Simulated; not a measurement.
**The perfect SiC wire along [111], 24 atoms a period, H-terminated**

Wanted: the relaxed geometry and the bands of the SiC wire along [111], 24 atoms a period, H-terminated.

Calculated with an electronic-structure code; DFT PBE, plane waves, PAW; relaxation of a wire's period, in the first sound run; inputs show where later runs differ.

### Step 1. The starting structure

The cell holds 48 atoms: 12 Si, 12 C and 24 H. Cell: a = 13.846 Å, b = 14.606 Å, c = 7.586 Å, α = 90.0°, β = 90.0°, γ = 90.0°. Vacuum lies along a and b. The structure's axis is c.

### Step 2. Relaxation of atoms and period

Band widths follow the bond lengths, so the wire is relaxed first. The atoms and the third cell vector are free; the box across stays fixed as vacuum. A Fermi-Dirac smearing is set since the result may be a metal. The pressure printed is a third of the stress's trace over the whole box, vacuum included; only the stress along the axis is relaxed.

File input.yaml:

```yaml
crystal:
  lattice:
    - [13.846, 0.0, 0.0]
    - [0.0, 14.606, 0.0]
    - [0.0, 0.0, 7.5863825372]
  atoms:
    - { symbol: Si, position: [0.332243967, 0.511304981, 0.0] }
    - { symbol: Si, position: [0.444085933, 0.327668718, 0.0] }
    - { symbol: Si, position: [0.555927898, 0.511304981, 0.0] }
    - { symbol: C, position: [0.332243967, 0.511304981, 0.25] }
    - { symbol: C, position: [0.444085933, 0.327668718, 0.25] }
    - { symbol: C, position: [0.444085933, 0.694941245, 0.25] }
    - { symbol: C, position: [0.555927898, 0.511304981, 0.25] }
    - { symbol: H, position: [0.245558284, 0.681172992, 0.26874392] }
    - { symbol: H, position: [0.642613582, 0.681172992, 0.26874392] }
    - { symbol: H, position: [0.667769863, 0.355205225, 0.26874392] }
    - { symbol: H, position: [0.754455547, 0.497536728, 0.26874392] }
    - { symbol: H, position: [0.266197732, 0.475157298, 0.299210982] }
    - { symbol: H, position: [0.378039698, 0.291521034, 0.299210982] }
    - { symbol: H, position: [0.444085933, 0.767236612, 0.299210982] }
    - { symbol: H, position: [0.510132168, 0.291521034, 0.299210982] }
    - { symbol: Si, position: [0.332243967, 0.633729157, 0.333333333] }
    - { symbol: Si, position: [0.444085933, 0.450092894, 0.333333333] }
    - { symbol: Si, position: [0.555927898, 0.633729157, 0.333333333] }
    - { symbol: Si, position: [0.667769863, 0.450092894, 0.333333333] }
    - { symbol: C, position: [0.332243967, 0.633729157, 0.583333333] }
    - { symbol: C, position: [0.444085933, 0.450092894, 0.583333333] }
    - { symbol: C, position: [0.555927898, 0.633729157, 0.583333333] }
    - { symbol: C, position: [0.667769863, 0.450092894, 0.583333333] }
    - { symbol: H, position: [0.245558284, 0.43632464, 0.602077253] }
    - { symbol: H, position: [0.332243967, 0.293993137, 0.602077253] }
    - { symbol: H, position: [0.555927898, 0.293993137, 0.602077253] }
    - { symbol: H, position: [0.754455547, 0.619960904, 0.602077253] }
    - { symbol: H, position: [0.266197732, 0.597581474, 0.632544315] }
    - { symbol: H, position: [0.332243967, 0.706024524, 0.632544315] }
    - { symbol: H, position: [0.555927898, 0.706024524, 0.632544315] }
    - { symbol: H, position: [0.733816098, 0.41394521, 0.632544315] }
    - { symbol: Si, position: [0.332243967, 0.388880806, 0.666666667] }
    - { symbol: Si, position: [0.444085933, 0.572517069, 0.666666667] }
    - { symbol: Si, position: [0.555927898, 0.388880806, 0.666666667] }
    - { symbol: Si, position: [0.667769863, 0.572517069, 0.666666667] }
    - { symbol: C, position: [0.332243967, 0.388880806, 0.916666667] }
    - { symbol: C, position: [0.444085933, 0.572517069, 0.916666667] }
    - { symbol: C, position: [0.555927898, 0.388880806, 0.916666667] }
    - { symbol: C, position: [0.667769863, 0.572517069, 0.916666667] }
    - { symbol: H, position: [0.245558284, 0.558748816, 0.935410586] }
    - { symbol: H, position: [0.357400249, 0.74238508, 0.935410586] }
    - { symbol: H, position: [0.444085933, 0.232781049, 0.935410586] }
    - { symbol: H, position: [0.530771616, 0.74238508, 0.935410586] }
    - { symbol: H, position: [0.266197732, 0.352733122, 0.965877649] }
    - { symbol: H, position: [0.621974133, 0.352733122, 0.965877649] }
    - { symbol: H, position: [0.667769863, 0.644812436, 0.965877649] }
    - { symbol: H, position: [0.733816098, 0.536369386, 0.965877649] }
    - { symbol: Si, position: [0.444085933, 0.694941245, 0.0] }
kpoints:
  mp_grid: { grid: [1, 1, 11] }
scf:
  occupations: { method: fermi_dirac, width: 0.05 }
hamiltonian:
  xc: pbe
relax:
  cell: { fix: [a, b, alpha, beta, gamma] }
  max_steps: 45
  f_tol: 0.03
```

Run with:

```bash
> dft run input.yaml --threads 4 --pin off --max-ram 16384MiB --backend cpu --events-out ev --progress --plain --runs-dir out
```

Numbers of over 12 decimals in the logs are rounded to 6 here.

The log of the run:

```text
Engine: dft, aarch64-unknown-linux-gnu
Pseudopotentials: kind: paw
Pseudopotential: Si, paw, valence charge 4, recommended cutoff 420 eV (normal), Si.paw
Pseudopotential: C, paw, valence charge 4, recommended cutoff 420 eV (normal), C.paw
Pseudopotential: H, paw, valence charge 1, recommended cutoff 420 eV (normal), H.paw
Functional definition: PBE
  parameter kappa = 0.804
  parameter beta = 0.066725
  exchange = pbe_x(kappa = kappa, mu = beta*pi^2/3)
  correlation = pbe_c(beta = beta)
Crystal: 48 atoms, lattice volume = 1534.230 Å³
Basis set: ecut = 420 eV, 29991 PW (Γ), exchange–correlation on 192×200×108 points (8 copies of the dense FFT grid, shifted against one another)
Bands: 108, of which v1, the nominal top of the filled ones, is band 60 counted from 1 (59 counted from 0)
Symmetry: 1 space group operations
Space group: P1 (ITA 1), of the structure as read, at distance tolerance 1.2e-4 Å
k-points: 6 of 11 (time reversal used)
Non-local potential: Si, projectors of the file, l = 0: 2, l = 1: 2, l = 2: 2
Non-local potential: C, projectors of the file, l = 0: 2, l = 1: 2, l = 2: 1
Non-local potential: H, projectors of the file, l = 0: 2, l = 1: 1
PAW form: soft (Blöchl's): semilocal exchange-correlation on the pseudo side does not see the compensation charge
PAW one-centre angular grid: Si, 110 points (default); XC on 64 Gauss nodes
PAW one-centre angular grid: C, 110 points (default); XC on 64 Gauss nodes
PAW one-centre angular grid: H, 110 points (default); XC on 64 Gauss nodes
Initial density: superposition of atomic densities (neutral atoms: chi_scale 0, normalization atom), corrected by the library's trained network
Initial wavefunctions: pseudopotential atomic-orbital guess
Functional: x = pbe(κ = 0.804, μ = 0.219515), c = pbe(β = 0.066725)
SCF iter   1: F=—  HF=-11027.780229 eV  |F-HF|=—  |Δ(HF+E_count)|=         —  Δρ=2.76e-3  dr2=2.67e-1  ethr=1.77e-3  ⟨swp⟩=8.8  Hψ=3886  notcnv=0  defer=108
preconditioner: auto → Resta (q_TF=auto, 1.784 Å⁻¹)  ε∞=1.8  [insulator: Δε(μ)=3.863 eV  Ē_g=11.486 eV  σ=0.050 eV  W_gap=1.00  n_scr=150 (ndim 8)  ℏωp=10.4 eV  f_vac=0.640  D(μ)=0.00/eV (n_scr^D=0)  ε∞_Penn≈1.8  vacuum switching on, ρ_ref=9.6e-3 e/Å³]
SCF iter   2: F=—  HF=-11027.737117 eV  |F-HF|=—  |Δ(HF+E_count)|=   4.31e-2  Δρ=1.12e-3  dr2=2.62e-2  ethr=2.23e-4  ⟨swp⟩=3.0  Hψ=997  notcnv=0  defer=255
SCF iter   3: F=—  HF=-11027.736811 eV  |F-HF|=—  |Δ(HF+E_count)|=   3.06e-4  Δρ=4.39e-4  dr2=2.84e-3  ethr=2.18e-5  ⟨swp⟩=2.0  Hψ=716  notcnv=0  defer=255
SCF iter   4: F=—  HF=-11027.740102 eV  |F-HF|=—  |Δ(HF+E_count)|=   3.29e-3  Δρ=1.38e-4  dr2=2.67e-4  ethr=2.36e-6  ⟨swp⟩=2.0  Hψ=687  notcnv=0  defer=255
SCF iter   5: F=—  HF=-11027.740533 eV  |F-HF|=—  |Δ(HF+E_count)|=   4.32e-4  Δρ=3.60e-5  dr2=2.02e-5  ethr=2.22e-7  ⟨swp⟩=2.0  Hψ=780  notcnv=0  defer=255
SCF iter   6: F=—  HF=-11027.740965 eV  |F-HF|=—  |Δ(HF+E_count)|=   4.32e-4  Δρ=1.09e-5  dr2=2.05e-6  ethr=1.68e-8  ⟨swp⟩=2.0  Hψ=974  notcnv=0  defer=255
SCF iter   7: F=—  HF=-11027.740966 eV  |F-HF|=—  |Δ(HF+E_count)|=   7.64e-7  Δρ=3.41e-6  dr2=1.67e-7  ethr=1.71e-9  ⟨swp⟩=2.0  Hψ=749  notcnv=0  defer=255
SCF iter   8: F=-11027.740966 eV  HF=-11027.740966 eV  |F-HF|=3.16e-8  |Δ(HF+E_count)|=   2.71e-7  Δρ=9.92e-7  dr2=1.50e-8  ethr=8.33e-11  ⟨swp⟩=4.8  Hψ=1759  notcnv=0
SCF 1 converged in 8 iterations: F = -11027.740966 eV  dr2 = 1.50e-8
  greatest PAW one-centre occupation: 0.645 electrons in one spin orbital (limit 2), on the C atom at site 4 (counted from 0), in its partial waves of l = 0
relax step   1: F+E_penalty+E_count = -11027.74096644 eV  Δ(F+E_penalty+E_count) = +0.000e0 eV  max|allowed force component| = 6.741e-1 eV/Å  Δτ_max = 0.0000 Å  P = +0.050 GPa  Ω = 1534.230 Å³  fix = [a, b, alpha, beta, gamma]  reactions: a -0.120, b -0.115 GPa; alpha -0.001, beta -0.000, gamma -0.000 GPa/rad  (8 SCF iters, dr2 threshold 1.00e-7 eV, accepted)
Crystal: 48 atoms, lattice volume = 1559.994 Å³
Basis set: ecut = 420 eV, 30507 PW (Γ), exchange–correlation on 192×200×108 points (8 copies of the dense FFT grid, shifted against one another)
Initial density: handed on by an earlier stage of this run
Initial wavefunctions: those handed on with the density
iter 1 solved again at ethr=2.51e-4 eV; its pass at ethr=3.10e-3 eV (dr2=3.01e-1 eV) is discarded
SCF iter   1: F=—  HF=-11028.114749 eV  |F-HF|=—  |Δ(HF+E_count)|=         —  Δρ=5.34e-3  dr2=3.23e-1  ethr=2.51e-4  ⟨swp⟩=7.5  Hψ=3381  notcnv=0  defer=3
preconditioner: auto → Resta (q_TF=auto, 1.779 Å⁻¹)  ε∞=1.8  [insulator: Δε(μ)=4.032 eV  Ē_g=11.532 eV  σ=0.050 eV  W_gap=1.00  n_scr=146 (ndim 8)  ℏωp=10.3 eV  f_vac=0.647  D(μ)=0.00/eV (n_scr^D=0)  ε∞_Penn≈1.8  vacuum switching on, ρ_ref=9.6e-3 e/Å³]
SCF iter   2: F=—  HF=-11028.049041 eV  |F-HF|=—  |Δ(HF+E_count)|=   6.57e-2  Δρ=2.32e-3  dr2=4.64e-2  ethr=2.51e-4  ⟨swp⟩=2.7  Hψ=1187  notcnv=0  defer=88
SCF iter   3: F=—  HF=-11028.046896 eV  |F-HF|=—  |Δ(HF+E_count)|=   2.14e-3  Δρ=8.01e-4  dr2=7.00e-3  ethr=3.87e-5  ⟨swp⟩=2.3  Hψ=906  notcnv=0  defer=88
SCF iter   4: F=—  HF=-11028.046558 eV  |F-HF|=—  |Δ(HF+E_count)|=   3.38e-4  Δρ=1.75e-4  dr2=3.54e-4  ethr=5.84e-6  ⟨swp⟩=2.0  Hψ=912  notcnv=0  defer=90
SCF iter   5: F=—  HF=-11028.046730 eV  |F-HF|=—  |Δ(HF+E_count)|=   1.72e-4  Δρ=4.35e-5  dr2=3.27e-5  ethr=2.95e-7  ⟨swp⟩=2.0  Hψ=844  notcnv=0  defer=90
SCF iter   6: F=—  HF=-11028.046736 eV  |F-HF|=—  |Δ(HF+E_count)|=   5.72e-6  Δρ=1.53e-5  dr2=5.40e-6  ethr=4.00e-9  ⟨swp⟩=5.0  Hψ=2091  notcnv=0
SCF iter   7: F=-11028.046736 eV  HF=-11028.046736 eV  |F-HF|=8.16e-8  |Δ(HF+E_count)|=   2.73e-7  Δρ=4.62e-6  dr2=3.39e-7  ethr=4.00e-9  ⟨swp⟩=5.0  Hψ=1780  notcnv=0
SCF 2 converged in 7 iterations: F = -11028.046736 eV  dr2 = 3.39e-7
  greatest PAW one-centre occupation: 0.648 electrons in one spin orbital (limit 2), on the C atom at site 4 (counted from 0), in its partial waves of l = 0
relax step   2: F+E_penalty+E_count = -11028.04673590 eV  Δ(F+E_penalty+E_count) = -3.058e-1 eV  max|allowed force component| = 3.824e-1 eV/Å  Δτ_max = 0.0729 Å  P = -0.053 GPa  Ω = 1559.994 Å³  energy of the carried Pulay correction = -1.238e-2 eV  fix = [a, b, alpha, beta, gamma]  reactions: a +0.065, b +0.073 GPa; alpha -0.003, beta +0.000, gamma -0.000 GPa/rad  (7 SCF iters, dr2 threshold 4.80e-6 eV, accepted)
Crystal: 48 atoms, lattice volume = 1556.981 Å³
Basis set: ecut = 420 eV, 30423 PW (Γ), exchange–correlation on 192×200×108 points (8 copies of the dense FFT grid, shifted against one another)
[...]
basis re-selected at this cell: Δ(F+E_penalty+E_count) = -1.249e-2 eV, ΔP = +0.011 GPa vs the last step (what re-selecting the basis moved, of the pressure what is left beyond the Pulay correction that the steps carried, after the strain that the cell walked since its last selection, with what the two solves' SCF thresholds leave and, on support functions, any second-order correction that the steps lacked; it is no m [...]
SCF converged after 6 iterations
Free energy (F): -11028.100990 eV
Harris-Foulkes:  -11028.100990 eV  (|F-HF|=6.54e-9)
Internal energy: -11028.100990 eV  (E = F + TS)
E sigma→0 (E₀):  -11028.100990 eV
Fermi energy:    -1.200445 eV
--- Per-component energies (eV) ---
  E_band       = -973.326848
  E_kinetic    = 1930.695164
  E_local      = -23384.041941  (includes V_loc(G=0)·N_el)
  E_nonlocal   = 664.664316
  E_hartree    = 10756.988922
  E_xc         = -1468.059633
  E_vxc        = -1570.938987  (∫ρ·V_xc dr)
  E_paw        = -7358.973821  (= ΣΔE_a)
  E_vpaw       = -127.651769  (= ΣTr[D̂ρ^β])
  E_aug_tail   = -0.030886  (compensation charges beyond the density's cutoff)
  E_ewald      = 7830.656890
  E_smearing   = -0.000000  (= −TS)
  E_closure    = -0.000000  (closes the sum)
  Σ components = -11028.100990   (vs F -11028.100990, Δ=0.00e0)
--- Forces (eV/Å), atoms counted from 1 ---
  atom   1  Si    -0.00138000    -0.00260872    -0.00708876
  atom   2  Si     0.00216994    -0.00393528    -0.00440175
  atom   3  Si     0.02440811    -0.00608998     0.00104338
  atom   4  C      0.00475879     0.01460648     0.00096473
  atom   5  C      0.01247887     0.01561795     0.00263129
  atom   6  C      0.00753368    -0.00713685     0.00158193
  atom   7  C      0.02360935    -0.00068279     0.00138835
  atom   8  H      0.00841014    -0.00201832     0.00173056
  atom   9  H     -0.00717448    -0.00357871     0.00131723
  atom  10  H      0.00637012     0.00761133    -0.00118628
  atom  11  H     -0.00468389     0.00100832     0.00514971
  atom  12  H     -0.00126034    -0.00388023     0.00274400
  atom  13  H     -0.01204236    -0.00160010    -0.00027793
  atom  14  H      0.00054281     0.00488134     0.00115371
  atom  15  H      0.00129696     0.00028456     0.00275246
  atom  16  Si    -0.00455668     0.00016117    -0.00433343
  atom  17  Si    -0.01768566    -0.01801030     0.00106742
  atom  18  Si    -0.00180791     0.00282965    -0.00717976
  atom  19  Si    -0.00669151     0.00424266    -0.00958322
  atom  20  C      0.00750190    -0.01882407     0.00293786
  atom  21  C     -0.01224618    -0.02032746     0.00138026
  atom  22  C      0.01059070    -0.01145819     0.00118628
  atom  23  C     -0.00987662    -0.00286579     0.00143198
  atom  24  H      0.00343261    -0.00938768    -0.00119949
  atom  25  H      0.00322151     0.00356400     0.00517417
  atom  26  H      0.00047049     0.00801704     0.00126912
  atom  27  H     -0.00598024    -0.00612914     0.00172537
  atom  28  H     -0.00043208    -0.00121443     0.00265915
  atom  29  H      0.00457306     0.01134727    -0.00022920
  atom  30  H     -0.00282246     0.00319960     0.00270508
  atom  31  H      0.00384206    -0.00281833     0.00115608
  atom  32  Si     0.00719377     0.00331878    -0.00954675
  atom  33  Si    -0.00686072     0.02456206     0.00108541
  atom  34  Si     0.00306573     0.00011757    -0.00723016
  atom  35  Si     0.00221522     0.00393978    -0.00434845
  atom  36  C      0.00263512     0.00951093     0.00137247
  atom  37  C     -0.01135774     0.02020208     0.00136310
  atom  38  C     -0.01522115    -0.00366582     0.00101479
  atom  39  C     -0.01996143     0.00301532     0.00281592
  atom  40  H      0.00674009    -0.00439929     0.00127762
  atom  41  H      0.00149620    -0.00457326     0.00523311
  atom  42  H     -0.00236177     0.00827410     0.00171158
  atom  43  H     -0.00985999     0.00173737    -0.00121869
  atom  44  H     -0.00444457    -0.00183418     0.00117165
  atom  45  H      0.00406959     0.00098756     0.00267020
  atom  46  H     -0.00079058     0.00108038     0.00271079
  atom  47  H      0.00738049    -0.00961296    -0.00023992
  atom  48  Si    -0.00050665    -0.00745705    -0.00950561
  max |Σ_I F_I| component: 8.39e-6 eV/Å
--- Stress (GPa, compression-positive) ---
       -0.012233       0.000083       0.000017
        0.000083      -0.011048       0.000120
        0.000017       0.000120       0.024509
  P = ⅓ Tr σ = 0.0004 GPa (0.004 kbar)
--- Relaxed structure (4 steps of the walk, 4 accepted, 1 SCFs on fresh bases) ---
  F+E_penalty+E_count = -11028.10099002 eV   max|allowed force component| = 2.456e-2 eV/Å   (the final SCF, on the basis selected at the relaxed cell)
  cell:  # Å, volume = 1556.2106 Å³
    - [13.846, 0, 0]
    - [0, 14.606, 0]
    - [0, 0, 7.695073]
  atoms:
    - { symbol: Si, position: [0.333623, 0.511310, 0.00288895] }
    - { symbol: Si, position: [0.443597, 0.327554, 0.00154864] }
    - { symbol: Si, position: [0.556465, 0.511635, 0.00225638] }
    - { symbol: C, position: [0.335154, 0.513265, 0.248208] }
    - { symbol: C, position: [0.441982, 0.329015, 0.246159] }
    - { symbol: C, position: [0.444394, 0.692707, 0.248858] }
    - { symbol: C, position: [0.556605, 0.510691, 0.250430] }
    - { symbol: H, position: [0.243821, 0.682899, 0.269981] }
    - { symbol: H, position: [0.643867, 0.682392, 0.274584] }
    - { symbol: H, position: [0.674094, 0.355188, 0.270707] }
    - { symbol: H, position: [0.757481, 0.499363, 0.275432] }
    - { symbol: H, position: [0.269391, 0.477760, 0.293663] }
    - { symbol: H, position: [0.376351, 0.293811, 0.291812] }
    - { symbol: H, position: [0.445468, 0.764281, 0.294950] }
    - { symbol: H, position: [0.503757, 0.289499, 0.295953] }
    - { symbol: Si, position: [0.332369, 0.634231, 0.334849] }
    - { symbol: Si, position: [0.444096, 0.449512, 0.335591] }
    - { symbol: Si, position: [0.555235, 0.632620, 0.336210] }
    - { symbol: Si, position: [0.668029, 0.451592, 0.337760] }
    - { symbol: C, position: [0.334515, 0.634788, 0.579466] }
    - { symbol: C, position: [0.443181, 0.449838, 0.583765] }
    - { symbol: C, position: [0.556251, 0.630357, 0.581536] }
    - { symbol: C, position: [0.665572, 0.450963, 0.582207] }
    - { symbol: H, position: [0.242367, 0.431076, 0.604024] }
    - { symbol: H, position: [0.332451, 0.290571, 0.608809] }
    - { symbol: H, position: [0.556449, 0.292361, 0.607939] }
    - { symbol: H, position: [0.756904, 0.620510, 0.603327] }
    - { symbol: H, position: [0.267503, 0.603861, 0.629218] }
    - { symbol: H, position: [0.335165, 0.706272, 0.625106] }
    - { symbol: H, position: [0.556679, 0.702102, 0.626978] }
    - { symbol: H, position: [0.730422, 0.414304, 0.628327] }
    - { symbol: Si, position: [0.333485, 0.387909, 0.671105] }
    - { symbol: Si, position: [0.443517, 0.572821, 0.668928] }
    - { symbol: Si, position: [0.555243, 0.390027, 0.669555] }
    - { symbol: Si, position: [0.668138, 0.572190, 0.668194] }
    - { symbol: C, position: [0.334141, 0.390237, 0.915551] }
    - { symbol: C, position: [0.444302, 0.573378, 0.917097] }
    - { symbol: C, position: [0.552691, 0.390295, 0.914879] }
    - { symbol: C, position: [0.667598, 0.570114, 0.912807] }
    - { symbol: H, position: [0.243792, 0.559103, 0.941224] }
    - { symbol: H, position: [0.354177, 0.743909, 0.942088] }
    - { symbol: H, position: [0.443392, 0.230489, 0.936743] }
    - { symbol: H, position: [0.527625, 0.747563, 0.937305] }
    - { symbol: H, position: [0.268228, 0.355327, 0.961679] }
    - { symbol: H, position: [0.618021, 0.354077, 0.960332] }
    - { symbol: H, position: [0.672839, 0.640589, 0.962576] }
    - { symbol: H, position: [0.732584, 0.533845, 0.958443] }
    - { symbol: Si, position: [0.442585, 0.694436, 0.00440896] }
```

It took 2.2 min on 4 threads of Arm Neoverse V1, shared host; peak memory 3.3 GiB.

The steps of the relaxation:

```tsv
step	energy less that of the first step (eV)	largest force component (eV/Å)	pressure (GPa)	volume (Å³)
1	0.0000	0.6741	0.05	1534.23
2	-0.3058	0.3824	-0.05	1559.99
3	-0.3445	0.0960	-0.05	1556.98
4	-0.3475	0.0245	-0.01	1556.21
5*	-0.3600	0.0246	0.00	1556.21
```

Relaxation steps marked * repeat the geometry before them on a plane-wave basis chosen anew for their cell, so energy and pressure can jump there.

```tsv
cell as run	before	after	change
c (Å)	7.586	7.695	+1.4 %
```

The atoms that moved most (Å, along periodic axes as changes of fractional coordinates times the final cell, across vacuum about the mean position):

```tsv
atom	dx	dy	dz	length
H28	0.018	0.092	-0.026	0.097
H46	0.070	-0.062	-0.025	0.097
H15	-0.088	-0.030	-0.025	0.096
H24	-0.044	-0.077	0.015	0.090
H10	0.088	0.000	0.015	0.089
H43	-0.044	0.076	0.015	0.088
H30	0.010	-0.057	-0.043	0.072
H12	0.044	0.038	-0.043	0.072
```

This step gave:

- cell length along the wire: 7.695 Å

The cell's length comes to 7.695 Å with spin left out.

(Continued in part 2 of 3.)

[Logs are printed without paths, hosts, clocks, repeated set-up lines and the standing remarks that a program may print on its own settings, such as how far it seeks lower states.]

[Hosts, paths, dates, database ids (printed as entryN), source tags and the programs' standing remarks are cut or masked in the printed files.]
